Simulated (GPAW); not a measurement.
# Core-hole calculation of the C K edge in Fe2C (Pnnm)

What does one-electron theory with a core hole give for the C K edge of Fe2C (Pnnm)?

Program: GPAW 26.7.0. Level of theory: X-ray absorption from dipole matrix elements to empty bands, plane-wave PAW LDA. Results are calculated unless marked as measured.

### Step 1. The structure

It takes space group Pnnm (No. 58, orthorhombic). Conventional cell: a = 4.271 Å, b = 4.722 Å, c = 2.835 Å, α = 90.00°, β = 90.00°, γ = 90.00°. Nearest to Fe lie 3 C at 1.92 to 1.94 Å. C has 6 Fe at 1.92 to 1.94 Å nearest. Farther neighbours are not listed.

Coordinates:

```
Fe C
1.0
     4.27100    0.00000    0.00000
     0.00000    4.72200    0.00000
     0.00000    0.00000    2.83500
Fe C
4 2
Direct
  0.75295 0.84125 0.50000
  0.24705 0.15875 0.50000
  0.74705 0.34125 0.00000
  0.25295 0.65875 0.00000
  0.50000 0.50000 0.50000
  0.00000 0.00000 0.00000
```

### Step 2. The field without a hole

A plain self-consistent run shows whether there is a gap and which moments survive; both decide the set-up of the core-hole run.

scf.py reads:

```python
import numpy as np
from ase import Atoms
from ase.parallel import parprint, paropen
from gpaw import GPAW, PW, FermiDirac, Mixer, MixerDif, setup_paths
from gpaw.test import gen
setup_paths.insert(0, '.')
gen('C', name='nch1s', xcname='LDA', corehole=(1, 0, 0), write_xml=True)
from gpaw.mpi import world
world.barrier()

atoms = Atoms('Fe4C2',
    cell=[[4.271, 0, 0],
     [0, 4.722, 0],
     [0, 0, 2.835]],
    scaled_positions=[[0.752951, 0.841252, 0.5],
     [0.247049, 0.158748, 0.5],
     [0.747049, 0.341252, 0],
     [0.252951, 0.658748, 0],
     [0.5, 0.5, 0.5],
     [0, 0, 0]],
    magmoms=[4.0, 4.0, 4.0, 4.0, 0.0, 0.0],
    pbc=True)
atoms.calc = calc = GPAW(legacy_gpaw=True, mode=PW(430, force_complex_dtype=True), xc='LDA', setups={4: 'nch1s'},
    kpts={'size': (6, 5, 9), 'gamma': True}, occupations=FermiDirac(0.05),
    charge=0, mixer=MixerDif(0.05, 8, 50), maxiter=150,
    convergence={'density': 0.0001, 'eigenstates': 1e-6}, txt='scf.txt')
energy = atoms.get_potential_energy() + calc.get_reference_energy()
ef = calc.get_fermi_level()
out = dict(energy=energy, fermi=ef, forces=atoms.get_forces().tolist(), magmoms=atoms.get_magnetic_moments().tolist())
parprint(f'all-electron energy {energy:.4f} eV, Fermi level {ef:.4f} eV')
ev = np.array([[calc.get_eigenvalues(k, s) for k in range(len(calc.get_ibz_k_points()))] for s in range(calc.get_number_of_spins())])
out['homo'], out['lumo'], out['counts'] = ev[ev < ef].max(), ev[ev > ef].min(), sorted(set((ev < ef).sum((0, 2)).tolist()))
out['filled'] = (ev[:, 0] < ef).sum(1).tolist()
import json
with paropen('out.json', 'w') as f:
    json.dump(out, f)
```

Run with:

```console
> OMP_NUM_THREADS=1 mpirun -n 4 gpaw python scf.py
```

Numbers of over 12 decimals in the logs are rounded to 6 here.

The log of the run:

```text
Input parameters:
  convergence: {density: 0.0001,
                eigenstates: 1e-06}
  kpts: {gamma: True,
         size: (6, 5, 9)}
  maxiter: 150
  mixer: {backend: pulay,
          beta: 0.05,
          method: difference,
          nmaxold: 8,
          weight: 50}
  mode: {ecut: 430.0,
         force_complex_dtype: True,
         name: pw}
  occupations: {fixmagmom: False,
                name: fermi-dirac,
                width: 0.05}
  setups: {4: nch1s}

Initialize ...

[... PAW data sets ...]

Reference energy: -140269.362567  # eV

Spin-polarized calculation.
Initial magnetic moment: 16.000000

[... convergence settings ...]
Symmetries present (total): 4
  [... symmetry matrices ...]

270 k-points: 6 x 5 x 9 Monkhorst-Pack grid + [1/12,0.000000,0.000000]
80 k-points in the irreducible part of the Brillouin zone
       k-points in crystal coordinates                weights
   0:     0.00000000    0.00000000    0.00000000          1/270
   1:     0.00000000    0.00000000    0.11111111          2/270
   2:     0.00000000    0.00000000    0.22222222          2/270
   3:     0.00000000    0.00000000    0.33333333          2/270
   4:     0.00000000    0.00000000    0.44444444          2/270
   5:     0.00000000    0.20000000    0.00000000          2/270
   6:     0.00000000    0.20000000    0.11111111          4/270
   7:     0.00000000    0.20000000    0.22222222          4/270
   8:     0.00000000    0.20000000    0.33333333          4/270
   9:     0.00000000    0.20000000    0.44444444          4/270
          ...
  79:     0.50000000    0.40000000    0.44444444          4/270

Wave functions: Plane wave expansion
  Cutoff energy: 430.000 eV
  Number of coefficients (min, max): 1142, 1178
  Pulay-stress correction: 0.000000 eV/Ang^3 (de/decut=0.000000)
  Using FFTW library
  Wavefunction extrapolation:
    Improved wavefunction reuse through dual PAW basis

Occupation numbers: Fermi-Dirac:
  width: 0.0500  # eV

Eigensolver
   Davidson(niter=2)

Densities:
  Coarse grid: 21*24*14 grid
  Fine grid: 42*48*28 grid
  Total Charge: 0.000000

Density mixing:
  Method: difference
  Backend: pulay
  Linear mixing parameter: 0.05
  old densities: 8
  Width of damping distribution: 1.1
  Damping of long wavelength oscillations: 50

[... Hamiltonian set-up ...]
Number of atoms: 6
Number of atomic orbitals: 44
Number of bands in calculation: 38
Number of valence electrons: 40
Bands to converge: occupied

... initialized

Initializing position-dependent things.

Density initialized from atomic densities
Creating initial wave functions:
  38 bands from LCAO basis set

Positions:
   0 Fe     3.215854    3.972392    1.417500    ( 0.0000,  0.0000,  4.0000)
   1 Fe     1.055146    0.749608    1.417500    ( 0.0000,  0.0000,  4.0000)
   2 Fe     3.190646    1.611392    0.000000    ( 0.0000,  0.0000,  4.0000)
   3 Fe     1.080354    3.110608    0.000000    ( 0.0000,  0.0000,  4.0000)
   4 C      2.135500    2.361000    1.417500    ( 0.0000,  0.0000,  0.0000)
   5 C      0.000000    0.000000    0.000000    ( 0.0000,  0.0000,  0.0000)

Unit cell:
           periodic     x           y           z      points  spacing
  1. axis:    yes    4.271000    0.000000    0.000000    21     0.2034
  2. axis:    yes    0.000000    4.722000    0.000000    24     0.1968
  3. axis:    yes    0.000000    0.000000    2.835000    14     0.2025

  Lengths:   4.271000   4.722000   2.835000
  Angles:   90.000000  90.000000  90.000000

Effective grid spacing dv^(1/3) = 0.2009

iter:   1   -59.600948                   +16.0210
iter:   2   -60.911557   -0.54  -1.12    +11.3691
iter:   3   -60.549425   -1.55  -1.21    +6.8053
iter:   4   -60.573695   -2.25  -1.46    +6.7358
iter:   5   -60.714722   -1.90  -1.46    +6.5265
iter:   6   -60.746451   -1.15  -1.47    +6.5147
iter:   7   -60.757045   -1.94  -1.79    +6.3912
iter:   8   -60.783660   -2.11  -1.79    +6.2372
iter:   9   -60.606115   -1.78  -1.76    +6.2116
iter:  10   -60.615229   -2.98  -2.59    +6.2235
iter:  11   -60.619042c  -3.52  -2.34    +6.2358
iter:  12   -60.609126c  -2.38  -2.28    +6.2226
iter:  13   -60.609843c  -2.80  -3.03    +6.2185
iter:  14   -60.610562c  -2.98  -2.97    +6.1964
iter:  15   -60.611179c  -3.11  -2.95    +6.1752
iter:  16   -60.610060c  -3.68  -2.88    +6.1579
iter:  17   -60.609208c  -4.17  -3.12    +6.1587
[...]
iter:  25   -60.609092c  -5.56  -3.80    +6.1501
iter:  26   -60.609085c  -4.91  -3.91    +6.1499
iter:  27   -60.609080c  -5.80  -3.99    +6.1499
iter:  28   -60.609083c  -6.23c -4.22c   +6.1498

Converged after 28 iterations.

Dipole moment: (0.000000, -0.000000, -0.000000) |e|*Ang

Total magnetic moment: (0.000000, 0.000000, 6.149832)
Local magnetic moments:
   0 Fe ( 0.000000,  0.000000,  1.586748)
   1 Fe ( 0.000000,  0.000000,  1.586748)
   2 Fe ( 0.000000,  0.000000,  1.586545)
   3 Fe ( 0.000000,  0.000000,  1.586545)
   4 C  ( 0.000000,  0.000000, -0.060178)
   5 C  ( 0.000000,  0.000000, -0.060185)

Energy contributions relative to reference atoms: (reference = -140269.362567)

Kinetic:        +32.154465
Potential:      -29.583529
External:        +0.000000
XC:             -63.867823
Entropy (-ST):   -0.042538
Local:           +0.709074
SIC:             +0.000000
--------------------------
Free energy:    -60.630352
Extrapolated:   -60.609083

Spin contamination: 0.302444 electrons
Showing only first 2 kpts
                      Up                     Down
 Kpt  Band  Eigenvalues  Occupancy  Eigenvalues  Occupancy
  0    18      8.95263    1.00000     10.34851    0.38257
  0    19      9.47657    1.00000     11.04895    0.00000
  0    20      9.51820    1.00000     11.14649    0.00000
  0    21      9.59110    1.00000     11.22534    0.00000

  1    18      9.06722    1.00000     10.51517    0.02163
  1    19      9.40533    1.00000     10.93808    0.00000
  1    20      9.44275    1.00000     11.08827    0.00000
  1    21      9.61171    1.00000     11.25823    0.00000

Fermi level: 10.32457

No gap
No difference between direct/indirect transitions

Forces in eV/Ang:
  0 Fe    0.10508    0.09641    0.00000
  1 Fe   -0.10508   -0.09641    0.00000
  2 Fe   -0.10490    0.09629    0.00000
  3 Fe    0.10490   -0.09629    0.00000
  4 C     0.00000    0.00000    0.00000
  5 C     0.00000    0.00000    0.00000
Scalar-relativistic atomic LDA calculation for C (Carbon, Z=6)
Core hole in 1s state (1s occupation: 2.0)
300 radial gridpoints.
|------------------------------------------------|
|------------------------------------------------|
[... the atom generator's iteration count ...]

Energy contributions:
-------------------------
Kinetic:      +37.233774
XC:            -4.729621
Potential:    -69.944456
-------------------------
Total:        -37.440303

state      eigenvalue         ekin         rmax
-----------------------------------------------
1s^2.0 :    -9.951671    15.733548        0.175
2s^2.0 :    -0.501207     1.649369        1.216
2p^2.0 :    -0.198967     1.233970        1.191
-----------------------------------------------
(units: Bohr and Hartree)

Generating PAW setup
Kinetic energy of the core from tauc = 31.481335
Cutoffs:
rc(s)=1.200
rc(p)=1.200
rc(d)=1.200
rc(vbar)=1.080
rc(comp)=1.200
rc(nct)=1.200

Kinetic energy of the core states: 31.467096
Charge: 0.0
Core electrons: 2.0
Valence electrons: 4.0
Pseudo-core charge: 0.032813
Shape function alpha=6.944
Pseudo-electron charge 4.032078
state    eigenvalue         norm
--------------------------------
2s(2) :    -0.501207     1.045313
*s    :     0.498793
2p(2) :    -0.198967     0.954320
*p    :     0.801033
*d    :     0.000000
--------------------------------

Diagonalizing with gridspacing h=0.050

state   all-electron     PAW
-------------------------------
2s:      -0.501207    -0.501829
2p:      -0.198967    -0.199729
*d:                    0.045938
*f:                    0.074849
-------------------------------
all-electron energy -140329.9716 eV, Fermi level 10.3246 eV
```

Wall time 56 s (4 MPI ranks of Intel Xeon Platinum 8375C at 2.90GHz (Ice Lake), shared host); peak memory 0.27 GiB.

The mesh shows no gap, so the system is treated as a metal and the core electron is put at the Fermi level (neutral cell).

Site moments (μB): 1.59, 1.59, 1.59, 1.59, -0.06, -0.06.

### Step 3. Supercell without a hole, the energy reference

The photon energy needs a difference of total energies, so the cell and mesh of the coming hole run are first run without a hole.

Changes to scf.py since step 2:

```diff
@@ -10,16 +10,22 @@
 
-atoms = Atoms('Fe4C2',
-    cell=[[4.271, 0, 0],
-     [0, 4.722, 0],
-     [0, 0, 2.835]],
-    scaled_positions=[[0.752951, 0.841252, 0.5],
-     [0.247049, 0.158748, 0.5],
-     [0.747049, 0.341252, 0],
-     [0.252951, 0.658748, 0],
-     [0.5, 0.5, 0.5],
-     [0, 0, 0]],
-    magmoms=[4.0, 4.0, 4.0, 4.0, 0.0, 0.0],
+atoms = Atoms('Fe8C4',
+    cell=[[-4.271, 0, -2.835],
+     [4.271, 0, -2.835],
+     [0, -4.722, -2.835]],
+    scaled_positions=[[0.7941505, 0.5471015, 0.158748],
+     [0.2941505, 0.0471015, 0.158748],
+     [0.7058495, 0.9528985, 0.841252],
+     [0.2058495, 0.4528985, 0.841252],
+     [0.7971015, 0.5441505, 0.658748],
+     [0.2971015, 0.0441505, 0.658748],
+     [0.2028985, 0.4558495, 0.341252],
+     [0.7028985, 0.9558495, 0.341252],
+     [0.75, 0.25, 0.5],
+     [0.25, 0.75, 0.5],
+     [0, 0, 0],
+     [0.5, 0.5, 0]],
+    magmoms=[4.0, 4.0, 4.0, 4.0, 4.0, 4.0, 4.0, 4.0, 0.0, 0.0, 0.0, 0.0],
     pbc=True)
-atoms.calc = calc = GPAW(legacy_gpaw=True, mode=PW(430, force_complex_dtype=True), xc='LDA', setups={4: 'nch1s'},
-    kpts={'size': (6, 5, 9), 'gamma': True}, occupations=FermiDirac(0.05),
+atoms.calc = calc = GPAW(legacy_gpaw=True, mode=PW(430, force_complex_dtype=True), xc='LDA', setups={8: 'nch1s'},
+    kpts={'size': (4, 4, 4), 'gamma': True}, occupations=FermiDirac(0.1),
     charge=0, mixer=MixerDif(0.05, 8, 50), maxiter=150,
```

The log of the run:

```text
Input parameters:
  convergence: {density: 0.0001,
                eigenstates: 1e-06}
  kpts: {gamma: True,
         size: (4, 4, 4)}
  maxiter: 150
  mixer: {backend: pulay,
          beta: 0.05,
          method: difference,
          nmaxold: 8,
          weight: 50}
  mode: {ecut: 430.0,
         force_complex_dtype: True,
         name: pw}
  occupations: {fixmagmom: False,
                name: fermi-dirac,
[...]
<dir> UserWarning: Initial realspace grid (25,25,27) inconsistent with symmetries.
  warnings.warn(
<dir> UserWarning: Using symmetrized grid: (27,27,27).

  warnings.warn('Using symmetrized grid: ({},{},{}).\n'.format(*N_c))
<dir> UserWarning: Initial realspace grid (25,25,27) inconsistent with symmetries.
  warnings.warn(
<dir> UserWarning: Using symmetrized grid: (27,27,27).

  warnings.warn('Using symmetrized grid: ({},{},{}).\n'.format(*N_c))
all-electron energy -280659.9476 eV, Fermi level 10.3051 eV
[key lines of the parts left out:]
Converged after 28 iterations.
Dipole moment: (-0.000000, 0.000000, 0.000000) |e|*Ang
Free energy:   -121.396352
Fermi level: 10.30508
```

Elapsed: 95 s, on 4 MPI ranks; peak memory 0.41 GiB; 6.3 min of CPU time.

Reference energy: -280659.948 eV with the cores included.

(Part 1 of 3 ends here.)

[Banner, clock and machine lines of the logs are left out without a mark of their own.]

[Logs are printed without paths, hosts, clocks, repeated set-up lines and the standing remarks that a program may print on its own settings, such as how far it seeks lower states.]

[Hosts, paths, dates, database ids (printed as entryN), source tags and the programs' standing remarks are cut or masked in the printed files.]

[Lists of maxima count a maximum above −3 eV only where it reaches 4 % of the highest in the window and stands out from its surroundings by 2 % of it (1.5 % where it reaches 55 %); shoulders and weaker maxima are passed over, and of the rest the first, up to two pre-edge ones and the few strongest are named.]
